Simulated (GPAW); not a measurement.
Computed results, one entry a study.

```cif
data_tic
_symmetry_space_group_name_H-M 'Fm-3m'
_symmetry_Int_Tables_number 225
_cell_length_a 4.3280
_cell_length_b 4.3280
_cell_length_c 4.3280
_cell_angle_alpha 90.000
_cell_angle_beta 90.000
_cell_angle_gamma 90.000
_cell_volume 81.07
loop_
_atom_site_label
_atom_site_type_symbol
_atom_site_symmetry_multiplicity
_atom_site_Wyckoff_symbol
_atom_site_fract_x
_atom_site_fract_y
_atom_site_fract_z
_atom_site_occupancy
Ti1 Ti 4 a 0.00000 0.00000 0.00000 1
C1 C 4 b 0.00000 0.00000 0.50000 1
_calc_subject 'Ti K-edge XANES of rock-salt (TiN)₁₋ₓ(TiC)ₓ at x = 1'
_calc_method 'X-ray absorption from dipole matrix elements to empty bands, plane-wave PAW LDA (and 1 further level or step)'
_calc_program 'GPAW 26.7.0'
_calc_settings_of_one_run 'absorber element Ti, edge K, core hole XCH, cutoff 500 eV, 5×5×5 k-mesh, smearing width 0.1 eV, charge keyword -1 e, hole distance 6.121 Å, k mesh spectrum 6×6×6, empty bands 125, core width tabulated 0.94 eV'
_calc_cost '3 runs, 2.8 min in all on 4 MPI ranks of Arm Neoverse V2, shared host (the runs of this entry)'
_calc_notes 'The holes are only 6.1 Å apart, so the shape is probably not converged with cell size; no larger cell was run here.'
_calc_absorber_and_edge 'Ti K, atom 1 of the ground-state input (counted from 1)'
_calc_surroundings '6 C at 2.16 Å (octahedral)'
_calc_highest_intensity_below_24_ev '17.7 eV above the zero, height 2.38'
_calc_photon_energy_of_the_zero_with_the_added_terms '4947.2 eV (raw 4969.9 eV; LDA puts this hole about 13 eV below PBE, itself good to a few eV)'
```

[Logs are printed without paths, hosts, clocks, repeated set-up lines and the standing remarks that a program may print on its own settings, such as how far it seeks lower states.]

[Hosts, paths, dates, database ids (printed as entryN), source tags and the programs' standing remarks are cut or masked in the printed files.]

[Lists of maxima count a maximum above −3 eV only where it reaches 4 % of the highest in the window and stands out from its surroundings by 2 % of it (1.5 % where it reaches 55 %); shoulders and weaker maxima are passed over, and of the rest the first, up to two pre-edge ones and the few strongest are named.]
